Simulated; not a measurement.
## Quasiparticle gap of WSO (2H monolayer (Janus))

Aim: the quasiparticle gap of WSO (2H monolayer (Janus)), starting from PBE.

Calculated with an electronic-structure code; PBE, then G0W0 on it, plane waves, PAW.

## 1. Set-up

The cell holds 3 atoms: 1 W, 1 O and 1 S. Cell: a = 3.005 Å, b = 3.005 Å, c = 28.800 Å, α = 90.0°, β = 90.0°, γ = 120.0°. Vacuum lies along c.

Structure file:

```cif
data_structure
_symmetry_space_group_name_H-M 'P 1'
_symmetry_Int_Tables_number 1
_cell_length_a 3.0054
_cell_length_b 3.0054
_cell_length_c 28.8000
_cell_angle_alpha 90.000
_cell_angle_beta 90.000
_cell_angle_gamma 120.000
_cell_volume 225.29
loop_
_atom_site_label
_atom_site_type_symbol
_atom_site_fract_x
_atom_site_fract_y
_atom_site_fract_z
_atom_site_occupancy
W1 W 0.33333 0.66667 0.50814 1
O2 O 0.66667 0.33333 0.54862 1
S3 S 0.66667 0.33333 0.45138 1
```

The structure was relaxed with PBE. The runs that relaxed it are not among those shown. Spin-orbit coupling is left out unless a step names it. The Coulomb interaction is cut off across the vacuum.

## 2. Bands along the symmetry lines

Levels along a band path, at the cheap level, show where the edges lie and whether the meshes to come will hold them.

This step: DFT, PBE, plane waves, PAW; PAW set soft_1.

input.yaml reads:

```yaml
crystal:
  lattice:
    - [3.0054232082, 0.0, 0.0]
    - [-1.5027116041, 2.6027728474, 0.0]
    - [0.0, 0.0, 28.8]
  atoms:
    - { symbol: W, position: [0.3333333333, 0.6666666667, 0.5081420806] }
    - { symbol: O, position: [0.6666666667, 0.3333333333, 0.5486219072] }
    - { symbol: S, position: [0.6666666667, 0.3333333333, 0.4513780928] }
  periodic: [true, true, false]
kpoints:
  mp_grid: { grid: [9, 9, 1] }
  band_path:
    path:
      - [0, 0, 0]
      - [0.5, 0, 0]
      - [0.3333333333333, 0.3333333333333, 0]
      - [0, 0, 0]
    npoints: 10
hamiltonian:
  xc: pbe
  pseudopotentials: { kind: paw, paw: { folder: soft_1 } }
scf:
  occupations: { method: fermi_dirac, width: 0.02 }
  n_extra_bands: 5
output:
  eigenvalues: true
  write_density: true
  write_potential: true
  elf: true
  volumetric_format: npy
```

The run is started by

```sh
$ dft run input.yaml --threads 4 --pin off --max-ram 17510MiB --backend cpu --events-out ev --progress --plain --runs-dir out
```

Numbers of over 12 decimals in the logs are rounded to 6 here.

The log of the run:

```text
scf.n_extra_bands = 5 over 13 filled bands (N_el = 26.0): the run solves 18 bands
Engine: dft, x86_64-unknown-linux-gnu
Pseudopotentials: kind: paw
Pseudopotential: W, paw, valence charge 14, recommended cutoff 420 eV (normal), soft_1/W.paw
Pseudopotential: O, paw, valence charge 6, recommended cutoff 420 eV (normal), soft_1/O.paw
Pseudopotential: S, paw, valence charge 6, recommended cutoff 420 eV (normal), soft_1/S.paw
Functional definition: PBE
  parameter kappa = 0.804
  parameter beta = 0.066725
  exchange = pbe_x(kappa = kappa, mu = beta*pi^2/3)
  correlation = pbe_c(beta = beta)
Crystal: 3 atoms, lattice volume = 225.286 Å³
Basis set: ecut = 420 eV, 4249 PW (Γ)
Bands: 18, of which v1, the nominal top of the filled ones, is band 13 counted from 1 (12 counted from 0)
Symmetry: 6 space group operations
Space group: P3m1 (ITA 156), of the structure as read, at distance tolerance 6.1e-5 Å
k-points: 12 of 81 (time reversal used)
Non-local potential: W, projectors of the file, l = 0: 3, l = 1: 2, l = 2: 2, l = 3: 1
Non-local potential: O, projectors of the file, l = 0: 2, l = 1: 2, l = 2: 1
Non-local potential: S, projectors of the file, l = 0: 2, l = 1: 2, l = 2: 1
PAW form: soft (Blöchl's): semilocal exchange-correlation on the pseudo side does not see the compensation charge
PAW one-centre angular grid: W, 590 points (default); XC on 64 Gauss nodes
PAW one-centre angular grid: O, 110 points (default); XC on 64 Gauss nodes
PAW one-centre angular grid: S, 110 points (default); XC on 64 Gauss nodes
Initial density: superposition of atomic densities (neutral atoms: chi_scale 0, normalization atom)
Initial wavefunctions: pseudopotential atomic-orbital guess
Functional: x = pbe(κ = 0.804, μ = 0.219515), c = pbe(β = 0.066725)
SCF iter   1: F=—  HF=-11858.380157 eV  |F-HF|=—  |Δ(HF+E_count)|=         —  Δρ=5.15e-2  dr2=7.16e0  ethr=3.10e-3  ⟨swp⟩=17.0  Hψ=2418  notcnv=0
preconditioner: auto → none  [insulator: Δε(μ)=2.181 eV  Ē_g=11.727 eV  σ=0.020 eV  W_gap=1.00  n_scr=16 (ndim 8)  ℏωp=10.5 eV  f_vac=0.775  D(μ)=0.00/eV (n_scr^D=0)  ε∞_Penn≈1.8]
SCF iter   2: F=—  HF=-11860.441007 eV  |F-HF|=—  |Δ(HF+E_count)|=    2.06e0  Δρ=9.11e-2  dr2=4.75e1  ethr=3.10e-3  ⟨swp⟩=6.6  Hψ=923  notcnv=0  defer=12  recentre
preconditioner: auto → LDOS  [insulator: Δε(μ)=0.096 eV  Ē_g=9.827 eV  σ=0.020 eV  W_gap=0.75  n_scr=16 (ndim 8)  ℏωp=10.5 eV  f_vac=0.781  D(μ)=1.68/eV (n_scr^D=10)  ε∞_Penn≈2.1  β→1.0]
SCF iter   3: F=—  HF=-11857.215096 eV  |F-HF|=—  |Δ(HF+E_count)|=    3.23e0  Δρ=2.75e-2  dr2=2.22e0  ethr=3.10e-3  ⟨swp⟩=5.6  Hψ=828  notcnv=0
SCF iter   4: F=—  HF=-11857.090426 eV  |F-HF|=—  |Δ(HF+E_count)|=   1.25e-1  Δρ=1.29e-2  dr2=2.92e0  ethr=3.10e-3  ⟨swp⟩=4.7  Hψ=670  notcnv=0  defer=12
SCF iter   5: F=—  HF=-11856.784616 eV  |F-HF|=—  |Δ(HF+E_count)|=   3.06e-1  Δρ=4.82e-3  dr2=6.45e-2  ethr=3.10e-3  ⟨swp⟩=3.9  Hψ=465  notcnv=0  defer=12
SCF iter   6: F=—  HF=-11856.781038 eV  |F-HF|=—  |Δ(HF+E_count)|=   3.58e-3  Δρ=1.46e-3  dr2=2.14e-2  ethr=2.48e-4  ⟨swp⟩=3.9  Hψ=559  notcnv=0  defer=12
SCF iter   7: F=—  HF=-11856.778970 eV  |F-HF|=—  |Δ(HF+E_count)|=   2.07e-3  Δρ=5.49e-4  dr2=2.15e-3  ethr=8.24e-5  ⟨swp⟩=3.2  Hψ=326  notcnv=0  defer=12
SCF iter   8: F=—  HF=-11856.779040 eV  |F-HF|=—  |Δ(HF+E_count)|=   7.00e-5  Δρ=2.10e-4  dr2=3.01e-4  ethr=8.26e-6  ⟨swp⟩=3.6  Hψ=516  notcnv=0  defer=12
SCF iter   9: F=—  HF=-11856.779016 eV  |F-HF|=—  |Δ(HF+E_count)|=   2.37e-5  Δρ=7.70e-5  dr2=3.21e-5  ethr=1.16e-6  ⟨swp⟩=3.2  Hψ=331  notcnv=0  defer=12
SCF iter  10: F=—  HF=-11856.778998 eV  |F-HF|=—  |Δ(HF+E_count)|=   1.83e-5  Δρ=3.87e-5  dr2=7.07e-6  ethr=1.24e-7  ⟨swp⟩=3.7  Hψ=446  notcnv=0  defer=12
SCF iter  11: F=—  HF=-11856.778997 eV  |F-HF|=—  |Δ(HF+E_count)|=   7.16e-7  Δρ=2.21e-5  dr2=2.87e-6  ethr=2.72e-8  ⟨swp⟩=1.9  Hψ=299  notcnv=0  defer=12
SCF iter  12: F=-11856.778997 eV  HF=-11856.778997 eV  |F-HF|=8.64e-8  |Δ(HF+E_count)|=   2.72e-7  Δρ=2.69e-6  dr2=9.04e-8  ethr=3.85e-10  ⟨swp⟩=16.6  Hψ=1426  notcnv=0
SCF 1 converged in 12 iterations: F = -11856.778997 eV  dr2 = 9.04e-8
  greatest PAW one-centre occupation: 0.999 electrons in one spin orbital (limit 2), on the W atom at site 0 (counted from 0), in its partial waves of l = 0
NSCF: frozen V_eff on 31 k-points
WARN: The output density's exchange-correlation potential varies sharply where the density is thin. Do not read a vacuum level from v_tot or v_xc, or from such a field of the output density. On a cell that repeats whose density bears no net charge and no dipole along the vacuum's axis use v_es (v_loc + v_h of the components); under efield.dipole_correction with no amplitude use v_es + v_field, which holds any externa [...]
SCF converged after 12 iterations
Free energy (F): -11856.778997 eV
Harris-Foulkes:  -11856.778997 eV  (|F-HF|=8.64e-8)
Internal energy: -11856.778997 eV  (E = F + TS)
E sigma→0 (E₀):  -11856.778997 eV
Fermi energy:    -4.842684 eV
--- Per-component energies (eV) ---
  E_band       = -655.996255
  E_kinetic    = 694.718636
  E_local      = -47820.802204  (includes V_loc(G=0)·N_el)
  E_nonlocal   = 61.333535
  E_hartree    = 23513.777112
  E_xc         = -427.848014
  E_vxc        = -404.998057  (∫ρ·V_xc dr)
  E_paw        = -9348.069444  (= ΣΔE_a)
  E_vpaw       = -213.811907  (= ΣTr[D̂ρ^β])
  E_aug_tail   = 0.000891  (compensation charges beyond the density's cutoff)
  E_ewald      = 21470.110490
  E_smearing   = -0.000000  (= −TS)
  E_closure    = -0.000000  (closes the sum)
  Σ components = -11856.778997   (vs F -11856.778997, Δ=0.00e0)
--- Band table (eV; the first three rows and the last of 12) ---
  k-point 0: bands = [... 9 lower, -9.1036, -7.8392, -7.8392, -5.6121, -3.2753, -3.2753, -2.7478, -2.7478, ... 1 higher]
  k-point 1: bands = [... 9 lower, -9.1452, -8.2158, -8.0175, -5.8561, -3.4423, -3.2785, -3.0219, -2.4845, ... 1 higher]
  k-point 2: bands = [... 9 lower, -9.9395, -8.4802, -8.2252, -6.6090, -3.6604, -3.3128, -2.8127, -1.8292, ... 1 higher]
  k-point 11: bands = [... 9 lower, -10.6445, -9.8204, -8.8193, -6.5600, -4.0594, -2.4802, -1.6243, -0.8737, ... 1 higher]
```

Elapsed: 2.7 s, on 4 threads of Intel Xeon 6975P-C (Granite Rapids), shared host; peak memory 0.5 GiB.

This step gave:

| Quantity | Value |
| --- | --- |
| filled bands | 13 |
| gap | 1.553 eV |
| valence top at | Γ |
| conduction bottom at | K |
| least direct gap | 2.327 eV |
| cell height | 28.80 Å |
| thickness between outer atoms | 2.801 Å |
| ionisation potential (top face) | 6.420 eV |
| electron affinity (top face) | 4.867 eV |

The gap is indirect, with the least direct gap 0.77 eV higher.

Electronic bands along the path, in eV, zero at the top of the highest nominally filled band:

```csv
point,band 10,band 11,band 12,band 13,band 14,band 15,band 16,band 17
Γ,-3.49,-2.23,-2.23,0.00,2.34,2.34,2.86,2.86
halfway,-4.60,-2.90,-2.62,-1.19,1.95,2.32,2.93,3.95
M,-5.12,-3.02,-2.33,-1.34,2.52,2.99,3.55,4.61
halfway,-4.65,-3.66,-3.06,-1.07,2.09,3.07,4.01,4.12
K,-5.03,-4.21,-3.21,-0.95,1.55,3.13,3.99,4.74
halfway,-4.44,-3.37,-2.64,-1.25,1.79,2.64,2.93,4.15
Γ,-3.49,-2.23,-2.23,0.00,2.34,2.34,2.86,2.86
```

ELF in the ca plane at fractional y = 0.333, with atoms of O and S within 0.2 Å of it. It is the smooth field of the valence electrons, not physical close to the nuclei.

Ten even steps from '0' (0.00) to '9' (0.95), each cell a mean:
```
00000000000000147898886212577742000000000000
00000000000001479994367314778874100000000000
00000000000002579981046325747974100000000000
00000000000001379995477314778873100000000000
00000000000000136888885222477641000000000000
00000000000000001345542232122100000000000000
00000000000000000011221243100000000000000000
00000000000000002456652232133210000000000000
```
Columns run along c (16.0 Å, from fractional 0.20 to 0.76 of the cell), rows up along a (3.0 Å). Atoms in or near the plane, at fractional coordinates: O at (0.55, 0.67), S at (0.45, 0.67).

Electrostatic potential energy in the ca plane at fractional y = 0.333, with atoms of O and S within 0.2 Å of it. With pseudopotentials it is smooth inside the atoms' cores, unlike the true potential.

Values in eV, 5 rows by 16 columns, each cell a mean:
```
 -1  -1  -1  -1  -1  -1 -14 -32 -11 -16 -14   1   1   1   1   1
 -1  -1  -1  -1  -1  -1 -24 -41 -11 -26 -30   1   1   1   1   1
 -1  -1  -1  -1  -1  -1 -14 -32 -12 -16 -15   1   1   1   1   1
 -1  -1  -1  -1  -1  -1  -4  -8 -20 -17  -2   1   1   1   1   1
 -1  -1  -1  -1  -1  -1  -3  -7 -20 -17  -2   1   1   1   1   1
```
Columns run along c (16.0 Å, from fractional 0.20 to 0.76 of the cell; values clipped at the 3rd and 97th percentile), rows up along a (3.0 Å). Atoms in or near the plane, at fractional coordinates: O at (0.55, 0.67), S at (0.45, 0.67).

(Continued in part 2 of 2.)

[Paths, hosts, dates, memory and timing lines, banners, echoed tables and standing remarks are left out of the program output.]

[Logs are printed without paths, hosts, clocks, repeated set-up lines and the standing remarks that a program may print on its own settings, such as how far it seeks lower states.]

[Runs of the session that timed out or met a known fault of the program may be left out.]

[Cells called generated may have been cut or substituted from an entry of the Crystallography Open Database or the Materials Project.]

[Hosts, paths, dates, database ids (printed as entryN), source tags and the programs' standing remarks are cut or masked in the printed files.]
